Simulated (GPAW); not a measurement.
Computed results, one entry a study.

```cif
data_bisbr
_symmetry_space_group_name_H-M 'P 1'
_symmetry_Int_Tables_number 1
_cell_length_a 4.1036
_cell_length_b 4.1036
_cell_length_c 17.3557
_cell_angle_alpha 90.000
_cell_angle_beta 90.000
_cell_angle_gamma 120.000
_cell_volume 253.10
loop_
_atom_site_label
_atom_site_type_symbol
_atom_site_fract_x
_atom_site_fract_y
_atom_site_fract_z
_atom_site_occupancy
Br1 Br 0.66667 0.33333 0.40333 1
Bi2 Bi 0.00000 0.00000 0.51614 1
S3 S 0.33333 0.66667 0.59667 1
_calc_subject '1T-BiSBr monolayer: work function by functional and basis'
_calc_method 'GPAW, PAW setups; slab in vacuum (and 2 further levels or steps)'
_calc_program 'GPAW 26.7.0'
_calc_settings_of_one_run 'mode pw, cutoff 400 eV, PBE, k mesh (9, 9), fermi-dirac smearing, smearing width 0.05 eV, nbands 160, dipole on, probe 4.8 Å, vac 7 Å'
_calc_cost '10 runs, 6.3 min in all on 1 thread of AMD EPYC 9R14 (Zen 4), shared host (the runs of this entry)'
_calc_notes 'Work functions of a gapped slab move with the place of the Fermi level in the gap; over the runs without a planted fault the highest filled level on the mesh lies 6.48 (lcao) to 6.98 eV (vdW-DF2) under the upper vacuum level. The layer’s cell and atoms come from the relaxation; spin-orbit coupling and temperature are left out.'
_calc_work_function_upper_and_lower_face_fermi_level_placed_in_the_gap_by_the_smearing '5.683 and 5.704 eV'
_calc_ionisation_energy_from_the_upper_face_highest_filled_level_on_the_mesh '6.61 eV'
_calc_electron_affinity_from_the_upper_face_lowest_empty_kohn_sham_level_on_the_mesh '4.86 eV'
_calc_dipole_along_the_normal '0.00160 e Å'
```

[Logs are printed without paths, hosts, clocks, repeated set-up lines and the standing remarks that a program may print on its own settings, such as how far it seeks lower states.]

[Hosts, paths, dates, database ids (printed as entryN), source tags and the programs' standing remarks are cut or masked in the printed files.]
